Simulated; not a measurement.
# What other settings do to the phonons of BeSe (model cell, started as CsCl type)

Wanted: the effect of changed and faulty phonon settings on BeSe (model cell, started as CsCl type).

Calculated with an electronic-structure code; DFT PBEsol, scalar-relativistic, plane waves, PAW; PAW set soft_1.

The structure was built from a prototype and need not be the compound's stable phase.

## Step 1: The structure

The structure is cubic, space group Pm-3m (No. 221). Conventional cell: a = 3.066 Å, b = 3.066 Å, c = 3.066 Å, α = 90.00°, β = 90.00°, γ = 90.00°. Nearest to Be lie 8 Se at 2.65 Å. Nearest to Se lie 8 Be at 2.65 Å. Farther neighbours and most contacts between anions are not listed.

## Step 2: Linear response at the zone centre

The cell comes from relaxations at this level that are not shown. The zone centre comes first: it holds the modes that light can see, as far as symmetry allows. No field response is asked, since the mesh shows no gap.

input.yaml

```yaml
crystal:
  lattice:
    - [3.0656535084, 0.0, 0.0]
    - [0.0, 3.0656535084, 0.0]
    - [0.0, 0.0, 3.0656535084]
  atoms:
    - { symbol: Be, position: [0.0, 0.0, 0.0] }
    - { symbol: Se, position: [0.5, 0.5, 0.5] }
kpoints:
  mp_grid: { grid: [16, 16, 16] }
hamiltonian:
  xc: pbesol
  pseudopotentials: { kind: paw, paw: { folder: soft_1 }, xc_functional: pbe }
scf:
  occupations: { method: methfessel_paxton, width: 0.2 }
output:
  eigenvalues: true
phonons:
  method: dfpt
```

Launch:

```console
dft run input.yaml --threads 4 --pin off --max-ram 10240MiB --backend cpu --events-out ev --progress --plain --runs-dir out
```

Numbers of over 12 decimals in the logs are rounded to 6 here.

The log of the run:

```text
Engine: dft, x86_64-unknown-linux-gnu
Pseudopotentials: kind: paw
Pseudopotential: Be, paw, valence charge 2, recommended cutoff 420 eV (normal), soft_1/Be.paw
Pseudopotential: Se, paw, valence charge 16, recommended cutoff 420 eV (normal), soft_1/Se.paw
Functional definition: PBEsol
  exchange = pbesol_x
  correlation = pbesol_c
Crystal: 2 atoms, lattice volume = 28.812 Å³
Basis set: ecut = 420 eV, 587 PW (Γ), exchange–correlation on 48×48×48 points (8 copies of the dense FFT grid, shifted against one another)
Bands: 13, of which v1, the nominal top of the filled ones, is band 9 counted from 1 (8 counted from 0)
Symmetry: 48 space group operations
k-points: 405 of 4096 (irreducible under 8 space group operations, time reversal used)
Non-local potential: Be, projectors of the file, l = 0: 2, l = 1: 2, l = 2: 1
Non-local potential: Se, projectors of the file, l = 0: 2, l = 1: 2, l = 2: 3, l = 3: 1
PAW form: soft (Blöchl's): semilocal exchange-correlation on the pseudo side does not see the compensation charge
PAW frozen core: Be, regenerated for the run's functional, and the local potential with it (the file was generated under x = pbe(κ = 0.804, μ = 0.219515), c = pbe(β = 0.066725))
PAW frozen core: Se, regenerated for the run's functional, and the local potential with it (the file was generated under x = pbe(κ = 0.804, μ = 0.219515), c = pbe(β = 0.066725))
PAW one-centre angular grid: Be, 110 points (default); XC on 64 Gauss nodes
PAW one-centre angular grid: Se, 590 points (default); XC on 64 Gauss nodes
Initial density: superposition of atomic densities (chi_scale 0.1, normalization cell, long waves kept (reshape's long-wave potential 0.00 eV rms))
Initial wavefunctions: pseudopotential atomic-orbital guess
Functional: x = pbesol(κ = 0.804, μ = 0.123457), c = pbesol(β = 0.046)
SCF iter   1: F=—  HF=-5513.646101 eV  |F-HF|=—  |Δ(HF+E_count)|=         —  Δρ=1.96e-2  dr2=2.81e-2  ethr=3.10e-3  ⟨swp⟩=5.9  Hψ=28706  notcnv=0
preconditioner: auto → none  [metal: Δε(μ)=0.003 eV  Ē_g=11.005 eV  σ=0.200 eV  W_gap=0.01  n_scr=6 (ndim 8)  ℏωp=19.6 eV  f_vac=0.000  D(μ)=1.11/eV (n_scr^D=6)  sad-step TF]
SCF iter   2: F=—  HF=-5513.645537 eV  |F-HF|=—  |Δ(HF+E_count)|=   5.64e-4  S|Δr|=    0.00e0  Δρ=1.12e-2  dr2=1.09e-2  ethr=1.56e-4  ⟨swp⟩=1.0  Hψ=8505  notcnv=0
SCF iter   3: F=—  HF=-5513.645544 eV  |F-HF|=—  |Δ(HF+E_count)|=   7.40e-6  S|Δr|=    0.00e0  Δρ=1.18e-3  dr2=6.66e-4  ethr=6.05e-5  ⟨swp⟩=2.0  Hψ=6996  notcnv=0
SCF iter   4: F=—  HF=-5513.645170 eV  |F-HF|=—  |Δ(HF+E_count)|=   3.75e-4  S|Δr|=    0.00e0  Δρ=4.58e-4  dr2=6.38e-5  ethr=3.70e-6  ⟨swp⟩=2.0  Hψ=8732  notcnv=0
SCF iter   5: F=—  HF=-5513.645157 eV  |F-HF|=—  |Δ(HF+E_count)|=   1.27e-5  S|Δr|=    0.00e0  Δρ=1.22e-4  dr2=6.20e-6  ethr=3.54e-7  ⟨swp⟩=2.0  Hψ=6291  notcnv=0
SCF iter   6: F=—  HF=-5513.645156 eV  |F-HF|=—  |Δ(HF+E_count)|=   1.17e-6  S|Δr|=    0.00e0  Δρ=4.57e-5  dr2=8.59e-7  ethr=3.44e-8  ⟨swp⟩=1.1  Hψ=5310  notcnv=0
SCF iter   7: F=—  HF=-5513.645155 eV  |F-HF|=—  |Δ(HF+E_count)|=   4.23e-7  S|Δr|=    0.00e0  Δρ=1.18e-6  dr2=2.27e-10  ethr=4.77e-9  ⟨swp⟩=2.0  Hψ=6404  notcnv=0
SCF iter   8: F=—  HF=-5513.645155 eV  |F-HF|=—  |Δ(HF+E_count)|=  9.09e-11  S|Δr|=    0.00e0  Δρ=5.31e-7  dr2=2.74e-11  ethr=1.26e-12  ⟨swp⟩=2.0  Hψ=9041  notcnv=0
SCF iter   9: F=-5513.645155 eV  HF=-5513.645155 eV  |F-HF|=9.09e-13  |Δ(HF+E_count)|=  2.09e-11  S|Δr|=    0.00e0  Δρ=4.61e-8  dr2=1.04e-12  ethr=1.00e-12  ⟨swp⟩=4.8  Hψ=19370  notcnv=0
SCF 1 converged in 9 iterations: F = -5513.645155 eV  dr2 = 1.04e-12
  greatest PAW one-centre occupation: 1.000 electrons in one spin orbital (limit 2), on the Se atom at site 1 (counted from 0), in its partial waves of l = 2
DFPT response loops at Γ: preconditioner auto → Kerker (q_TF=auto, 2.523 Å⁻¹) (partly filled bands, converged f_vac=0.000); β = 1.00, the filter's whole step (`scf.mixing.beta` (0.50) is not read by the response loops under this deck's `scf.mixing.preconditioner`; to damp them name `kerker` or `kerker_dos`, under which they read `scf.mixing.beta`, and type it under 1.00, their step now; both keys bind the ground state too); Broyden in place of MSR1
SCF converged after 9 iterations
Stability not checked: this state was not tested for a lower state beside it, because cold or Methfessel-Paxton smearing, or corrected tetrahedra, fill the levels in a way that the test cannot read (fill_not_monotonic; see scf.lower_state_search)
Free energy (F): -5513.645155 eV
Harris-Foulkes:  -5513.645155 eV  (|F-HF|=9.09e-13)
Internal energy: -5513.643316 eV  (E = F + TS)
E sigma→0 (E₀):  -5513.644696 eV
Entropy (-TS):   -0.001839 eV (-0.920 meV/atom)
Fermi energy:    10.422492 eV
--- Per-component energies (eV) ---
  E_band       = -346.714149
  E_kinetic    = 129.103072
  E_local      = -2564.243341  (includes V_loc(G=0)·N_el)
  E_nonlocal   = -348.519755
  E_hartree    = 1369.216412
  E_xc         = -104.271403
  E_vxc        = -110.466727  (∫ρ·V_xc dr)
  E_paw        = -2142.894628  (= ΣΔE_a)
  E_vpaw       = -191.019770  (= ΣTr[D̂ρ^β])
  E_aug_tail   = -0.000390  (compensation charges beyond the density's cutoff)
  E_ewald      = -1853.051266
  E_core_change = 1.017983  (= ΣΔE_core)
  E_smearing   = -0.001839  (= −TS)
  E_closure    = -0.000000  (closes the sum)
  Σ components = -5513.645155   (vs F -5513.645155, Δ=0.00e0)
--- Band table (eV; the first three rows and the last of 405) ---
  k-point 0: bands = [... 5 lower, -5.6862, 8.9194, 8.9194, 8.9194, 11.2861, 15.3972, 15.3972, 19.9204]
  k-point 1: bands = [... 5 lower, -5.6411, 8.3305, 8.9686, 8.9686, 11.5854, 15.4553, 15.8291, 19.7419]
  k-point 2: bands = [... 5 lower, -5.5081, 7.1597, 9.1146, 9.1146, 12.0095, 15.6290, 16.9805, 19.2396]
  k-point 404: bands = [... 5 lower, -0.9190, 6.1128, 6.1128, 6.1128, 9.8553, 9.8553, 9.8553, 13.1082]
--- Phonons (Γ-DFPT): 2 representative perturbations + reference, on 405 of 4096 k-points (Σ response iterations 6) ---
  k mesh reduced under 8 symmetry operations, with k and −k counted as one. Each operation leaves every solved perturbation unchanged. A smaller set is not used because it would not reduce the number of displacements times k-points to solve
  ASR residual: 1.198e-5 → 0.000e0 eV/Å²; symmetrization residual: 1.180e-7 eV/Å²
  ASR residual per site (eV/Å²): 8.36e-6 1.20e-5
  Γ frequencies (cm⁻¹): -231.55 -231.55 -231.55 0.00 0.00 0.00
  non-analytic LO–TO correction: not included (Born effective charges unavailable; polar crystals: no LO–TO splitting at Γ)
```

The job ended after 7.5 s (4 threads of Intel Xeon Platinum 8488C (Sapphire Rapids), shared host; peak memory 0.8 GiB; 27 s of CPU time).

In the SCF lines HF is the Harris–Foulkes energy and dr2 the Hartree energy of the density residual, in eV; the loop may stop once dr2 is under the threshold and the program's other checks hold. Hψ counts applications of the Hamiltonian.

Numbers from this step:

```
volume per atom                                         : 14.41 Å³
gap on the k-mesh                                       : 0 eV
sum-rule residual before enforcement                    : 1.20e-5 eV/Å²
point group                                             : m-3m
highest optical mode at the zone centre (no LO-TO term) : -231.6 cm⁻¹
lowest optical zone-centre mode                         : -231.6 cm⁻¹
```

Patterns of degenerate modes are one choice out of their space. Modes at Γ, with each element's share of the kinetic energy (negative means imaginary):

```csv
mode,frequency (cm⁻¹),symmetry,Be %,Se %
1,-231.6,T1u,90,10
2,-231.6,T1u,90,10
3,-231.6,T1u,90,10
4,0.0,acoustic,10,90
5,0.0,acoustic,10,90
6,0.0,acoustic,10,90
```

Displacements in mode 1 (-231.6 cm⁻¹), the largest set to 1:
```
Be1  0.00  1.00  0.76
Se2  0.00 -0.11 -0.09
```

Before it was imposed, the acoustic sum rule was missed by 1.2e-5 eV/Å². Small misses are needed for a sound result but don't prove that mesh and cutoff are converged. The lowest optical mode is imaginary, 231.6i cm⁻¹, so the energy falls along it.

## Step 3: Phonons on a q mesh

Stability and thermal properties need the whole zone. Linear response on a 4×4×4 q mesh gives force constants as far as a supercell of that size would.

Edit input.yaml of step 2 so:

```diff
@@ -19 +19,8 @@
   method: dfpt
+  qmesh: [4, 4, 4]
+  temperatures: { t_max: 1000, t_step: 50 }
+  qpath:
+    path:
+      - [[0.0, 0.0, 0.0], [0.0, 0.5, 0.0], [0.5, 0.5, 0.0], [0.0, 0.0, 0.0], [0.5, 0.5, 0.5], [0.0, 0.5, 0.0]]
+      - [[0.5, 0.5, 0.5], [0.5, 0.5, 0.0]]
+    npoints: 10
```

The log of the run:

```text
[...]
Crystal: 2 atoms, lattice volume = 28.812 Å³
Basis set: ecut = 420 eV, 587 PW (Γ), exchange–correlation on 48×48×48 points (8 copies of the dense FFT grid, shifted against one another)
Bands: 13, of which v1, the nominal top of the filled ones, is band 9 counted from 1 (8 counted from 0)
Symmetry: 48 space group operations
k-points: 165 of 4096
[...]
SCF iter   1: F=—  HF=-5513.646141 eV  |F-HF|=—  |Δ(HF+E_count)|=         —  Δρ=1.96e-2  dr2=2.81e-2  ethr=3.10e-3  ⟨swp⟩=5.9  Hψ=11744  notcnv=0
[...]
SCF iter   9: F=-5513.645155 eV  HF=-5513.645155 eV  |F-HF|=3.64e-12  |Δ(HF+E_count)|=  2.00e-11  S|Δr|=    0.00e0  Δρ=4.33e-8  dr2=7.81e-13  ethr=1.00e-12  ⟨swp⟩=4.8  Hψ=7920  notcnv=0
SCF 1 converged in 9 iterations: F = -5513.645155 eV  dr2 = 7.81e-13
[...]
iter 1 solved again at ethr=8.94e-7 eV; its pass at ethr=3.10e-3 eV (dr2=1.61e-4 eV) is discarded
SCF iter   1: F=—  HF=-5513.645155 eV  |F-HF|=—  |Δ(HF+E_count)|=         —  Δρ=1.02e-6  dr2=1.12e-10  ethr=8.94e-7  ⟨swp⟩=2.0  Hψ=16557  notcnv=0
eigensolver tolerance schedule: the retry pair's looser diagonalisation over-reported the residual by 1435348.90 of it (diagonalisation noise at an unbounded share of the residual, at the tolerance the schedule requests for it); recorded, not acted on — ethr = c·dr2/N_el stays at c = 1.0e-1
[...]
SCF iter   2: F=—  HF=-5513.645155 eV  |F-HF|=—  |Δ(HF+E_count)|=   3.22e-8  S|Δr|=    0.00e0  Δρ=6.15e-7  dr2=6.15e-11  ethr=1.00e-12  ⟨swp⟩=3.1  Hψ=5026  notcnv=0
[...]
SCF iter   4: F=-5513.645155 eV  HF=-5513.645155 eV  |F-HF|=2.73e-12  |Δ(HF+E_count)|=  1.73e-11  S|Δr|=    0.00e0  Δρ=2.23e-7  dr2=5.49e-12  ethr=1.00e-12  ⟨swp⟩=3.0  Hψ=5067  notcnv=0
SCF 2 converged in 4 iterations: F = -5513.645155 eV  dr2 = 5.49e-12
phonons: the bands overlap, so this run is a metal and interpolates without the dipole-dipole term. If the crystal is really an insulator or semiconductor, its LO-TO splitting is missing
NSCF: frozen V_eff on 165 k-points
[...]
DFPT response loops at q = (0, 0, 0) (fractional): preconditioner auto → Kerker (q_TF=auto, 2.523 Å⁻¹) (partly filled bands, converged f_vac=0.000); β = 1.00, the filter's whole step (`scf.mixing.beta` (0.50) is not read by the response loops under this deck's `scf.mixing.preconditioner`; to damp them name `kerker` or `kerker_dos`, under which they read `scf.mixing.beta`, and type it under 1.00, their step now; both keys bind the ground state too); Broyden in place of MSR1
[...]
SCF converged after 9 iterations
[...]
Free energy (F): -5513.645155 eV
[...]
Internal energy: -5513.643316 eV  (E = F + TS)
E sigma→0 (E₀):  -5513.644696 eV
Entropy (-TS):   -0.001839 eV (-0.920 meV/atom)
Fermi energy:    10.422492 eV
[...]
--- Band table (eV; the first three rows and the last of 165) ---
  k-point 0: bands = [... 5 lower, -5.6862, 8.9194, 8.9194, 8.9194, 11.2861, 15.3972, 15.3972, 19.9204]
  k-point 1: bands = [... 5 lower, -5.6411, 8.3305, 8.9686, 8.9686, 11.5854, 15.4553, 15.8291, 19.7419]
  k-point 2: bands = [... 5 lower, -5.5081, 7.1597, 9.1146, 9.1146, 12.0095, 15.6290, 16.9805, 19.2396]
  k-point 164: bands = [... 5 lower, -0.9190, 6.1128, 6.1128, 6.1128, 9.8553, 9.8553, 9.8553, 13.1082]
--- Phonons (Γ-DFPT): 2 representative perturbations + reference (Σ response iterations 6) ---
  ASR residual: 8.776e-6 → 0.000e0 eV/Å²; symmetrization residual: 4.761e-8 eV/Å²
  ASR residual per site (eV/Å²): 8.78e-6 6.14e-6
  Γ frequencies (cm⁻¹): -231.55 -231.55 -231.55 0.00 0.00 0.00
--- Phonons (arbitrary-q DFPT): 10 irreducible q on the 4×4×4 mesh ---
  q = [0.0000, 0.0000, 0.0000] (star 1, of the zone-centre solve; hermiticity 5.97e-8, symmetrization 2.55e-11): -231.55 -231.55 -231.55 -0.00 -0.00 0.00
  q = [0.0000, 0.0000, 0.2500] (star 6, 4 solved perturbations in 4032 linear systems a pass and spin channel, the states on 1296 of 4096 k-point pairs; hermiticity 8.36e-8, symmetrization 3.61e-12): -195.35 -195.35 -193.89 -37.83 -37.83 114.45
[...]
q = [0.0000, 0.2500, -0.5000] (star 12, 6 solved perturbations on 1296 of 4096 k-point pairs; hermiticity 6.50e-8, symmetrization 1.59e-14): -217.40 -208.12 -192.92 -169.27 43.65 149.98
[...]
sum rule: each row above includes the acoustic sum rule's correction from the zone centre's row sums; it moved no ω² by more than (0.51 cm⁻¹)²
  mesh force constants: q→R imaginary residual 2.07e-18; ASR residual 8.776e-6 → 0.000e0 eV/Å²; symmetrization residual 7.105e-15 eV/Å²
  interpolated dispersion: 62 rows × 6 modes
  density of states and harmonic sums: on the 20×20×20 q-mesh, interpolated from the force constants of a 4×4×4 supercell (no non-analytic term)
  largest difference from the sums on the solved wave vectors: F 5.31e-2 eV, S 6.55e-5 and C_V 1.65e-5 eV/K
  zero-point energy: 0.014365 eV/cell   skipped modes (ω ≤ 0): 1050, of them read as no rigid motion or as one in doubt: 1047 (3.731e0 modes/cell left out, lowest -294.66 cm⁻¹)   left out of the sums: 6.22e-1 of the cell's modes: C_V's classical limit lies that fraction below 3 k_B per atom; for a crystal, a wire or a layer, F and S can be off by more, and a phonons.interpolated_qmesh denser along its periods is the remedy for the sampling
```

The job ended after 4 min (4 threads; peak memory 2.3 GiB).

Numbers from this step:

```
sum-rule residual before enforcement                    : 8.78e-6 eV/Å²
lowest frequency on the path                            : -294.7 cm⁻¹
highest frequency on the path or at a solved wavevector : 168.6 cm⁻¹
lowest mode on the q mesh (acoustic modes at Γ apart)   : -294.7 cm⁻¹
```

Frequencies (cm⁻¹) solved at each irreducible wavevector; negative means imaginary. Frequencies by wavevector, by row:

```csv
q in reciprocal lattice units,star,mode 1,mode 2,mode 3,mode 4,mode 5,mode 6
0 0 0,1,-231.6,-231.6,-231.6,0,0,0
0 0 0.25,6,-195.3,-195.3,-193.9,-37.8,-37.8,114.5
0 0 -0.5,3,-176.2,-176.2,-44.3,-44.3,129.7,168.2
0 0.25 0.25,12,-237.9,-237.2,-112.4,-84.4,97.3,116.6
0 0.25 -0.5,12,-217.4,-208.1,-192.9,-169.3,43.6,150
0 -0.5 -0.5,3,-294.7,-283.5,-246.4,-246.4,140.1,140.1
0.25 0.25 0.25,8,-165.5,-165.5,-116.4,-80.7,93.8,93.8
0.25 0.25 -0.5,12,-251.3,-233.7,-111.6,101.2,102.6,137.3
0.25 -0.5 -0.5,6,-150.5,-148.2,-148.2,-136.9,138.3,138.3
-0.5 -0.5 -0.5,1,40.5,40.5,40.5,154.7,154.7,154.7
```

Symmetry leaves 10 wavevectors to solve. The lowest mode among them, the acoustic zeros apart, lies at q = (0, -0.5, -0.5) and is imaginary, 294.7i cm⁻¹, so the energy falls along it.

## Step 4: Test: finite displacements in the unit cell alone

The change under test: finite displacements in the unit cell alone. Against the base run the input also has a cap on SCF iterations.

This step: DFT PBEsol, scalar-relativistic, plane waves, PAW.

input.yaml, the sections that differ from step 3:

```yaml
scf:
  occupations: { method: methfessel_paxton, width: 0.2 }
  max_iter: 100
phonons:
  method: fd
# crystal, kpoints, hamiltonian, output: as in step 3
```

The log of the run:

```text
Error: invalid value for `phonons.supercell`: required by the finite-displacement method on a deck with neither qmesh nor qpoints — the diagonal repeat sets the real-space truncation of the force constants; set supercell: [n1, n2, n3], or qmesh: [n1, n2, n3] to solve the wavevectors of that mesh each in its own smallest supercell, or method: dfpt for the supercell-free response
```

Elapsed: 0.03 s, on 4 threads; peak memory 0.042 GiB.

The input was rejected at the start.

The program's message: “Error: invalid value for `phonons.supercell`: required by the finite-displacement method on a deck with neither qmesh nor qpoints — the diagonal repeat sets the real-space truncation of the force cons …”

The fault put into the input: finite displacements without a supercell.

(Part 1 of 2 ends here.)

[Logs are printed without paths, hosts, clocks, repeated set-up lines and the standing remarks that a program may print on its own settings, such as how far it seeks lower states.]

[Hosts, paths, dates, database ids (printed as entryN), source tags and the programs' standing remarks are cut or masked in the printed files.]
